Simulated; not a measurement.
# Minibands of GaN/AlN superlattices, part 4 of 4

Aim: gap, minibands and decay constants of GaN/AlN superlattices of several periods. The crystals are GaN zinc blende(111) and AlN zinc blende(111), on a common net of side 3.111 Å (-3.3 % and +0.0 % against typed lattice constants near PBE's). Layer spacings come from each crystal relaxed along the normal on that net, and the joins take the mean spacing. The stacks are then relaxed. The first steps treat the bulk crystals alone. LDA has lattice constants of its own, so the true strain differs.

LDA DFT, plane waves, PAW files (the session's first sound run).

So far, gap on path (eV): step 3 (band edges, strain -0.0331, crystal GaN zinc blende(111)) 2.03; step 5 (band edges, strain -0.0001, crystal AlN zinc blende(111)) 3.14; step 7 (band edges of the superlattice, atomic layers of each crystal 2×4, k-mesh …) 3.04; step 10 (band edges of the superlattice, atomic layers of each crystal 4×2, k-mesh …) 2.57.

## 11. Minibands and complex bands along the stacking, atomic layers of each crystal 4×2

This step: LDA DFT, plane waves, PAW files; complex bands by layer matching along the plane's normal.

The whole cell is now the period, so open channels are minibands and Im kz is the decay through the stack.

The input, input.yaml:

```yaml
crystal:
  lattice:
    - [3.111, 0.0, 0.0]
    - [-1.5555, 2.6942050312, 0.0]
    - [0.0, 0.0, 7.6694233062]
  atoms:
    - { symbol: "N", position: [0.0, 0.0, -0.0023717868] }
    - { symbol: Ga, position: [0.3333333333, 0.6666666667, 0.0851223009] }
    - { symbol: "N", position: [0.3333333333, 0.6666666667, 0.3361877537] }
    - { symbol: Ga, position: [0.6666666667, 0.3333333333, 0.4229290968] }
    - { symbol: "N", position: [0.6666666667, 0.3333333333, 0.6757243185] }
    - { symbol: Al, position: [0.0, 0.0, 0.7534522272] }
kpoints:
  mp_grid: { grid: [12, 12, 4] }
scf:
  occupations: { method: fixed }
  max_iter: 120
hamiltonian:
  xc: lda
output:
  eigenvalues: true
  transmission:
    leads: [[0, 0]]
    kpoints: [[0.0, 0.0], [0.5, 0.0]]
    e_range: [-1.5, 4.07]
    de: 0.08
```

The run is started by

```bash
$ dft run input.yaml --threads 4 --pin off --max-ram 8192MiB --backend cpu --events-out ev --progress --plain --runs-dir out
```

Numbers of over 12 decimals in the logs are rounded to 6 here.

Output:

```text
[...]
Crystal: 6 atoms, lattice volume = 64.283 Å³
Basis set: ecut = 420 eV, 1249 PW (Γ)
Bands: 28, of which v1, the nominal top of the filled ones, is band 22 counted from 1 (21 counted from 0)
Symmetry: 6 space group operations
[...]
k-points: 69 of 576 (time reversal used)
[...]
SCF iter   1: F=—  HF=-9053.981206 eV  |F-HF|=—  |Δ(HF+E_count)|=         —  Δρ=1.17e-2  dr2=9.22e-2  ethr=1.77e-3  ⟨swp⟩=4.8  Hψ=7123  notcnv=0  defer=268
[...]
SCF iter   8: F=-9053.953249 eV  HF=-9053.953249 eV  |F-HF|=1.99e-9  |Δ(HF+E_count)|=   9.55e-8  Δρ=2.92e-6  dr2=5.04e-9  ethr=2.27e-10  ⟨swp⟩=3.2  Hψ=4758  notcnv=0
SCF 1 converged in 8 iterations: F = -9053.953249 eV  dr2 = 5.04e-9
[...]
transmission: 10 of 20 steps passed
transmission: 20 of 20 steps passed
SCF converged after 8 iterations
Free energy (F): -9053.953249 eV
[...]
Internal energy: -9053.953249 eV  (E = F + TS)
E sigma→0 (E₀):  -9053.953249 eV
Fermi energy:    9.123987 eV
[...]
--- Band table (eV; the first three rows and the last of 69) ---
  k-point 0: bands = [... 18 lower, 8.5497, 8.9374, 9.1240, 9.1240, 11.6892, 14.1791, 14.9193, 17.9439, ... 2 higher]
  k-point 1: bands = [... 18 lower, 8.6026, 8.6026, 9.0854, 9.0854, 12.2321, 13.9148, 14.9128, 17.9723, ... 2 higher]
  k-point 2: bands = [... 18 lower, 8.6622, 8.6622, 9.0379, 9.0379, 12.9901, 13.3590, 14.9066, 17.9948, ... 2 higher]
  k-point 68: bands = [... 18 lower, 5.6284, 6.6003, 6.6797, 6.7679, 15.2654, 15.2758, 15.7121, 16.9454, ... 2 higher]
--- Transmission ---
  basis      : 73 plane waves across, 10 finite elements along
  points     : 2, as listed
[...]
crystal 0  : N3Ga2Al1, at the sites [0, 0], period 7.6694 Å: whole cells are its period
[...]
channels       : 0.000000e0 a spin
[...]
slowest decay  : 0.1920 /Å at (0.0000, 0.0000)
```

The job ended after 9.3 s (4 threads of Arm Neoverse N1, shared host; peak memory 0.39 GiB; 35 s of CPU time).

This step gave:

| Item | Value |
| --- | --- |
| decay constant at the filling level, zone centre | 0.1920 Å⁻¹ |
| decay constant at the filling level, slowest listed point | 0.192 Å⁻¹ |

Lower lead, k parallel (0, 0); values up to 1.5 1/Å, a degenerate pair printed once or twice; energies at which all values exceed this have no row. Im kz of the slowest decaying states against energy, zero at the highest filled level on the SCF mesh:

| energy (eV) | decay 1 (Å⁻¹) | decay 2 (Å⁻¹) | decay 3 (Å⁻¹) | decay 4 (Å⁻¹) |
| --- | --- | --- | --- | --- |
| -1.5000 | 0.622 | - | - | - |
| -1.2600 | 0.393 | - | - | - |
| -1.0200 | 0.300 | - | - | - |
| -0.7800 | 0.297 | - | - | - |
| -0.4600 | 0.0398 | - | - | - |
| -0.2200 | 0.205 | - | - | - |
| 0.0200 | 0.0982 | 0.140 | 1.50 | - |
| 0.2600 | 0.138 | 0.416 | 1.49 | - |
| 0.5000 | 0.163 | 0.529 | 1.47 | - |
| 0.7400 | 0.179 | 0.603 | 1.46 | - |
| 0.9800 | 0.188 | 0.657 | 1.45 | 1.49 |
| 1.2200 | 0.192 | 0.699 | 1.44 | 1.48 |
| 1.4600 | 0.190 | 0.732 | 1.43 | 1.46 |
| 1.7800 | 0.177 | 0.766 | 1.42 | 1.44 |
| 2.0200 | 0.158 | 0.786 | 1.41 | 1.42 |
| 2.2600 | 0.126 | 0.803 | 1.40 | 1.41 |
| 2.5000 | 0.0617 | 0.816 | 1.39 | 1.39 |
| 2.7400 | 0.827 | 1.37 | 1.39 | - |
| 2.9800 | 0.835 | 1.35 | 1.39 | - |
| 3.2200 | 0.841 | 1.34 | 1.37 | 1.42 |
| 3.4600 | 0.845 | 1.29 | 1.32 | - |
| 3.7800 | 0.849 | 1.21 | 1.29 | - |
| 4.0200 | 0.0424 | 0.850 | 1.16 | 1.27 |

Lower lead, k parallel (0, 0). Re kz of states that move upwards against energy, zero at the highest filled level on the SCF mesh:

| energy (eV) | channel 1 (Å⁻¹) | channel 2 (Å⁻¹) | channel 3 (Å⁻¹) |
| --- | --- | --- | --- |
| -1.50 | -0.306 | - | - |
| -1.34 | -0.281 | - | - |
| -1.10 | -0.242 | - | - |
| -0.94 | -0.215 | - | - |
| -0.70 | -0.172 | - | - |
| -0.54 | -0.139 | 0.163 | 0.163 |
| -0.38 | -0.100 | - | - |
| -0.14 | - | - | - |
| 0.02 | - | - | - |
| 0.18 | - | - | - |
| 0.42 | - | - | - |
| 0.58 | - | - | - |
| 0.82 | - | - | - |
| 0.98 | - | - | - |
| 1.14 | - | - | - |
| 1.38 | - | - | - |
| 1.54 | - | - | - |
| 1.70 | - | - | - |
| 1.94 | - | - | - |
| 2.10 | - | - | - |
| 2.34 | - | - | - |
| 2.50 | - | - | - |
| 2.66 | 0.0773 | - | - |
| 2.90 | 0.153 | - | - |
| 3.06 | 0.193 | - | - |
| 3.22 | 0.231 | - | - |
| 3.46 | 0.285 | - | - |
| 3.62 | 0.323 | - | - |
| 3.86 | 0.399 | - | - |
| 4.02 | - | - | - |

Lower lead, k parallel (0.5, 0); values up to 1.5 1/Å, a degenerate pair printed once or twice; energies at which all values exceed this have no row. The Im kz of the slowest decaying states by energy, zero at the highest filled level on the SCF mesh:

| energy (eV) | decay 1 (Å⁻¹) | decay 2 (Å⁻¹) | decay 3 (Å⁻¹) | decay 4 (Å⁻¹) |
| --- | --- | --- | --- | --- |
| -1.5000 | 0.0366 | 0.315 | 1.42 | - |
| -1.2600 | 0.332 | 1.39 | - | - |
| -1.0200 | 0.0574 | 0.345 | 1.36 | - |
| -0.7800 | 0.160 | 0.238 | 0.355 | 1.33 |
| -0.4600 | 0.228 | 0.365 | 0.368 | 1.28 |
| -0.2200 | 0.263 | 0.368 | 0.432 | 1.25 |
| 0.0200 | 0.290 | 0.370 | 0.481 | 1.22 |
| 0.2600 | 0.312 | 0.369 | 0.521 | 1.19 |
| 0.5000 | 0.330 | 0.367 | 0.553 | 1.16 |
| 0.7400 | 0.344 | 0.362 | 0.580 | 1.13 |
| 0.9800 | 0.355 | 0.355 | 0.604 | 1.10 |
| 1.2200 | 0.345 | 0.364 | 0.623 | 1.07 |
| 1.4600 | 0.332 | 0.370 | 0.640 | 1.04 |
| 1.7800 | 0.311 | 0.375 | 0.658 | 0.994 |
| 2.0200 | 0.290 | 0.376 | 0.669 | 0.962 |
| 2.2600 | 0.264 | 0.375 | 0.678 | 0.931 |
| 2.5000 | 0.230 | 0.372 | 0.686 | 0.899 |
| 2.7400 | 0.185 | 0.367 | 0.692 | 0.867 |
| 2.9800 | 0.115 | 0.360 | 0.696 | 0.835 |
| 3.2200 | 0.351 | 0.699 | 0.803 | - |
| 3.4600 | 0.340 | 0.701 | 0.771 | - |
| 3.7800 | 0.320 | 0.702 | 0.729 | - |
| 4.0200 | 0.302 | 0.697 | 0.701 | - |

At the listed wavevectors the last open channel is at -0.06 eV and the next at +2.58 eV on the grid. At +1.30 eV, the grid energy nearest the filling level (the middle of the gap on the SCF mesh), the slowest state at the listed wavevectors decays with κ = 0.192 Å⁻¹, its amplitude falling by e over 5.2 Å.

## 12. Relaxing the interfaces, stack GaN 4 / AlN 4, atomic layers of each crystal 4×4

This step: LDA DFT, plane waves, PAW files.

System of this step: GaN (4) / AlN (4). The cell holds 8 atoms: 4 N, 2 Ga and 2 Al. Its edges and angles: a = 3.111 Å, b = 3.111 Å, c = 10.322 Å, α = 98.7°, β = 81.3°, γ = 120.0°. Regions: 0: GaN, 4 atoms (2 N and 2 Ga); 1: AlN, 4 atoms (2 N and 2 Al). The structure's axis is c.

The stack is relaxed at a fixed cell, since the spacings at the joins were only estimated. The total length stays as laid.

The input, input.yaml:

```yaml
crystal:
  lattice:
    - [3.111, 0.0, 0.0]
    - [-1.5555, 2.6942050312, 0.0]
    - [1.5555, -0.8980683437, 10.164341326]
  atoms:
    - { symbol: "N", position: [0.0, 0.0, 0.0] }
    - { symbol: Ga, position: [0.3116189038, 0.6883810962, 0.0651432885] }
    - { symbol: "N", position: [0.2484859714, 0.7515140286, 0.2545420859] }
    - { symbol: Ga, position: [0.5601048752, 0.4398951248, 0.3196853745] }
    - { symbol: "N", position: [0.4976534356, 0.5023465644, 0.5070396931] }
    - { symbol: Al, position: [-0.1890625891, 0.1890625891, 0.5671877673] }
    - { symbol: "N", position: [-0.2508325357, 0.2508325357, 0.7524976071] }
    - { symbol: Al, position: [0.0624514395, 0.9375485605, 0.8126456814] }
kpoints:
  mp_grid: { grid: [12, 12, 2] }
scf:
  occupations: { method: fixed }
  max_iter: 120
hamiltonian:
  xc: lda
output:
  eigenvalues: false
  forces: true
relax:
  f_tol: 0.02
  max_steps: 40
```

Output:

```text
[...]
atoms:
    - { symbol: N, position: [0.000696807, -0.000696807, -0.00209014] }
    - { symbol: Ga, position: [0.312066, 0.687934, 0.063802] }
    - { symbol: N, position: [0.248902, 0.751098, 0.253297] }
    - { symbol: Ga, position: [0.560459, 0.439541, 0.318625] }
    - { symbol: N, position: [0.496880, 0.503120, 0.509362] }
    - { symbol: Al, position: [-0.189453, 0.189453, 0.568361] }
    - { symbol: N, position: [-0.251225, 0.251225, 0.753674] }
    - { symbol: Al, position: [0.062095, 0.937905, 0.813712] }
[...]
[key lines of the parts left out:]
SCF converged after 4 iterations
Free energy (F): -9943.753276 eV
Fermi energy:    8.657648 eV
```

The job ended after 25 s (4 threads; peak memory 0.47 GiB; 98 s of CPU time).

The steps of the relaxation:

| step | energy less that of the first step (eV) | largest force component (eV/Å) |
| --- | --- | --- |
| 1 | 0.0000 | 0.6082 |
| 2 | -0.0128 | 0.3030 |
| 3 | -0.0172 | 0.0188 |
| 4 | -0.0172 | 0.0196 |

The atoms that moved most (Å):

| atom | dx | dy | dz | length |
| --- | --- | --- | --- | --- |
| N5 | 0.000 | 0.000 | 0.024 | 0.024 |
| N1 | 0.000 | 0.000 | -0.021 | 0.021 |
| Ga2 | 0.000 | 0.000 | -0.014 | 0.014 |
| N3 | 0.000 | 0.000 | -0.013 | 0.013 |
| N7 | 0.000 | 0.000 | 0.012 | 0.012 |
| Al6 | 0.000 | 0.000 | 0.012 | 0.012 |
| Al8 | 0.000 | 0.000 | 0.011 | 0.011 |
| Ga4 | 0.000 | 0.000 | -0.011 | 0.011 |

The relaxed structure:

```xyz
8
Lattice="3.1110 0.0000 0.0000 -1.5555 2.6942 0.0000 1.5555 -0.8981 10.1643" Properties=species:S:1:pos:R:3 pbc="T T T"
N     0.0000    0.0000   -0.0212
Ga    0.0000    1.7961    0.6485
N     0.0000    1.7961    2.5746
Ga    1.5555    0.8981    3.2386
N     1.5555    0.8981    5.1773
Al    0.0000    0.0000    5.7770
N     0.0000    0.0000    7.6606
Al    0.0000    1.7961    8.2708
```

The largest force component on a free atom ends at 0.020 eV/Å.

## 13. Band edges of the superlattice, atomic layers of each crystal 4×4, k-mesh 12×12×2

Another period, with its own band edges.

The input, input.yaml:

```yaml
crystal:
  lattice:
    - [3.111, 0.0, 0.0]
    - [-1.5555, 2.6942050312, 0.0]
    - [1.5555, -0.8980683437, 10.164341326]
  atoms:
    - { symbol: "N", position: [0.0006968068, -0.0006968068, -0.0020901361] }
    - { symbol: Ga, position: [0.3120656636, 0.6879343364, 0.0638017082] }
    - { symbol: "N", position: [0.2489021507, 0.7510978493, 0.2532966997] }
    - { symbol: Ga, position: [0.560458884, 0.439541116, 0.318624839] }
    - { symbol: "N", position: [0.4968801007, 0.5031198993, 0.5093617409] }
    - { symbol: Al, position: [-0.1894534593, 0.1894534593, 0.5683610978] }
    - { symbol: "N", position: [-0.2512254885, 0.2512254885, 0.753673584] }
    - { symbol: Al, position: [0.0620948427, 0.9379051573, 0.8137119643] }
kpoints:
  mp_grid: { grid: [12, 12, 2] }
  band_path: { path: [VBM, CBM], npoints: 24 }
scf:
  occupations: { method: fixed }
  max_iter: 120
hamiltonian:
  xc: lda
output:
  eigenvalues: true
  write_potential: true
  write_density: true
  volumetric_format: npy
```

Output:

```text
Warning: the atoms were moved onto the symmetric positions of the space group found under crystal.symmetry.tolerance 1.0e-5 (fractional; no operation is sought that the atoms, as they stand in a round, miss by more than twice it, and no atom is moved by as much as it), and the run uses the moved positions. Before a round's move an operation carried an atom to 1.09e-5 Å from where it should land, the largest such dist [...]
[...]
--- Band table (eV; the first three rows and the last of 86) ---
  k-point 0: bands = [... 22 lower, 8.1647, 8.4140, 8.6576, 8.6576, 11.4319, 13.5028, 13.8800, 14.7881, ... 4 higher]
  k-point 1: bands = [... 22 lower, 8.1972, 8.1972, 8.6427, 8.6427, 12.1580, 12.7374, 14.0967, 14.8288, ... 4 higher]
  k-point 2: bands = [... 22 lower, 8.0837, 8.1149, 8.3846, 8.5697, 11.9185, 13.8168, 14.1592, 15.1060, ... 4 higher]
  k-point 85: bands = [... 22 lower, 6.7480, 6.9568, 7.2785, 7.4748, 12.2182, 12.7237, 14.6236, 15.3517, ... 4 higher]
[key lines of the parts left out:]
SCF converged after 8 iterations
Free energy (F): -9943.753276 eV
Fermi energy:    8.657580 eV
```

Elapsed: 32 s, on 4 threads; peak memory 0.46 GiB; 2.1 min of CPU time.

Levels at VBM (eV): -6.97, -3.90, -3.84, -1.20, -1.20, -0.92, -0.92, -0.49, -0.49, -0.24, 0.00, 0.00, 2.77, 4.85, 5.22, 6.13.

The searched edges give 2.77 eV, as on the mesh.

Between step 7 and this run (8 atoms and atomic layers of each crystal 4×4) the value for the gap on path moves from 3.04 eV to 2.77 eV.

## 14. Minibands and complex bands along the stacking, atomic layers of each crystal 4×4, k-mesh 12×12×2

This step: LDA DFT, plane waves, PAW files; complex bands by layer matching along the plane's normal.

The whole cell is now the period, so open channels are minibands and Im kz is the decay through the stack.

Changes to input.yaml since step 13:

```diff
@@ -16,3 +16,2 @@
   mp_grid: { grid: [12, 12, 2] }
-  band_path: { path: [VBM, CBM], npoints: 24 }
 scf:
@@ -24,4 +23,6 @@
   eigenvalues: true
-  write_potential: true
-  write_density: true
-  volumetric_format: npy
+  transmission:
+    leads: [[0, 0]]
+    kpoints: [[0.0, 0.0], [0.5, 0.0]]
+    e_range: [-1.5, 4.27]
+    de: 0.08
```

Output:

```text
[...]
Crystal: 8 atoms, lattice volume = 85.194 Å³
Basis set: ecut = 420 eV, 1641 PW (Γ)
Bands: 34, of which v1, the nominal top of the filled ones, is band 26 counted from 1 (25 counted from 0)
Symmetry: 2 space group operations
k-points: 86 of 288 (time reversal used)
[...]
k-point 85: bands = [... 22 lower, 6.7480, 6.9568, 7.2785, 7.4748, 12.2182, 12.7237, 14.6236, 15.3517, ... 4 higher]
--- Transmission ---
  basis      : 73 plane waves across, 13 finite elements along
  points     : 2, as listed
[...]
crystal 0  : N4Al2Ga2, at the sites [0, 0], period 10.1643 Å: whole cells are its period
[...]
channels       : 0.000000e0 a spin
[...]
slowest decay  : 0.2108 /Å at (0.0000, 0.0000)
[key lines of the parts left out:]
SCF converged after 8 iterations
Free energy (F): -9943.753276 eV
Fermi energy:    8.657580 eV
```

Wall time 17 s (4 threads); peak memory 0.46 GiB.

At the listed wavevectors the last open channel is at -0.30 eV and the next at +2.82 eV on the grid. At +1.38 eV, the grid energy nearest the filling level (the middle of the gap on the SCF mesh), the slowest state at the listed wavevectors decays with κ = 0.211 Å⁻¹, its amplitude falling by e over 4.7 Å.

## 15. The same cell, other settings

This step: LDA DFT, plane waves, PAW files; complex bands by layer matching along the plane's normal; changed: output.transmission.temperature = 0.5.

This run repeats an earlier one, its twin (the minibands run), with one setting changed (output.transmission.temperature; files written aside). The setting was drawn as a possible misstep, on purpose.

Changes to input.yaml since step 14:

```diff
@@ -28 +28,2 @@
     de: 0.08
+    temperature: 0.5
```

Output:

```text
Error: invalid value for `output.transmission.temperature`: must be finite and ≥ 1.2; got 0.5 K
```

Wall time 0.15 s (4 threads); peak memory 0.082 GiB.

The input was rejected at the start.

The program's message: “Error: invalid value for `output.transmission.temperature`: must be finite and ≥ 1.2; got 0.5 K”

The change that led to it: output.transmission.temperature = 0.5.

## 16. Results

| Item | Value |
| --- | --- |
| gap, 2+4 layers | 3.04 eV |
| gap, 4+2 layers | 2.57 eV |
| gap, 4+4 layers | 2.77 eV |
| least decay at +1.56 eV, listed points, 2+4 layers | 0.231 Å⁻¹ |
| least decay at +1.30 eV, listed points, 4+2 layers | 0.192 Å⁻¹ |
| least decay at +1.38 eV, listed points, 4+4 layers | 0.211 Å⁻¹ |

The gap is smallest for 4+2 layers and largest for 2+4, a spread of 0.48 eV (2.57 to 3.04 eV). Both layers differ between these two. Thickening the first crystal alone, from 2 to 4 planes, takes the gap from 3.04 to 2.77 eV. A semilocal functional narrows gaps.

[Logs are printed without paths, hosts, clocks, repeated set-up lines and the standing remarks that a program may print on its own settings, such as how far it seeks lower states.]

[Hosts, paths, dates, database ids (printed as entryN), source tags and the programs' standing remarks are cut or masked in the printed files.]
